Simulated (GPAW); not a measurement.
# Calculated records

```
! title: STM contrast on a 8-layer slab of Al(100)
! method: GPAW, PAW setups; slab in vacuum (and 1 further level or step)
! program: GPAW 26.7.0
! settings of one run: mode pw, cutoff 400 eV, PBE, k mesh (11, 11), fermi-dirac smearing, smearing width 0.1 eV, nbands 200, dipole on, probe 6.8 Å, height 3.5 Å, STM (-1, 1) V
! cost: 2 runs, 3.9 min in all on 1 thread of Intel Xeon Platinum 8559C (Emerald Rapids), shared host (the runs of this entry)
! notes: The images are of Tersoff-Hamann type: an s-wave tip, no tip-sample forces, heights closer than in a microscope. The in-plane lattice was kept as typed, which isn’t the functional’s own and leaves some strain; spin-orbit coupling and temperature are left out.
! work function, upper and lower face: 4.209 and 4.217 eV
! dipole along the normal: 2.9e-4 e Å
! corrugation at -1 V: 0.193 Å
! corrugation at 1 V: 0.0633 Å
CELL_PARAMETERS angstrom
2.86378 0.00000 0.00000
0.00000 2.86378 0.00000
0.00000 0.00000 32.17500
ATOMIC_POSITIONS crystal
Al 0.50000 0.50000 0.27972
Al 0.00000 0.00000 0.34266
Al 0.50000 0.50000 0.40559
Al 0.00000 0.00000 0.46853
Al 0.50000 0.50000 0.53032
Al 0.00000 0.00000 0.59412
Al 0.50000 0.50000 0.65719
Al 0.00000 0.00000 0.72037
```

[Logs are printed without paths, hosts, clocks, repeated set-up lines and the standing remarks that a program may print on its own settings, such as how far it seeks lower states.]

[Hosts, paths, dates, database ids (printed as entryN), source tags and the programs' standing remarks are cut or masked in the printed files.]
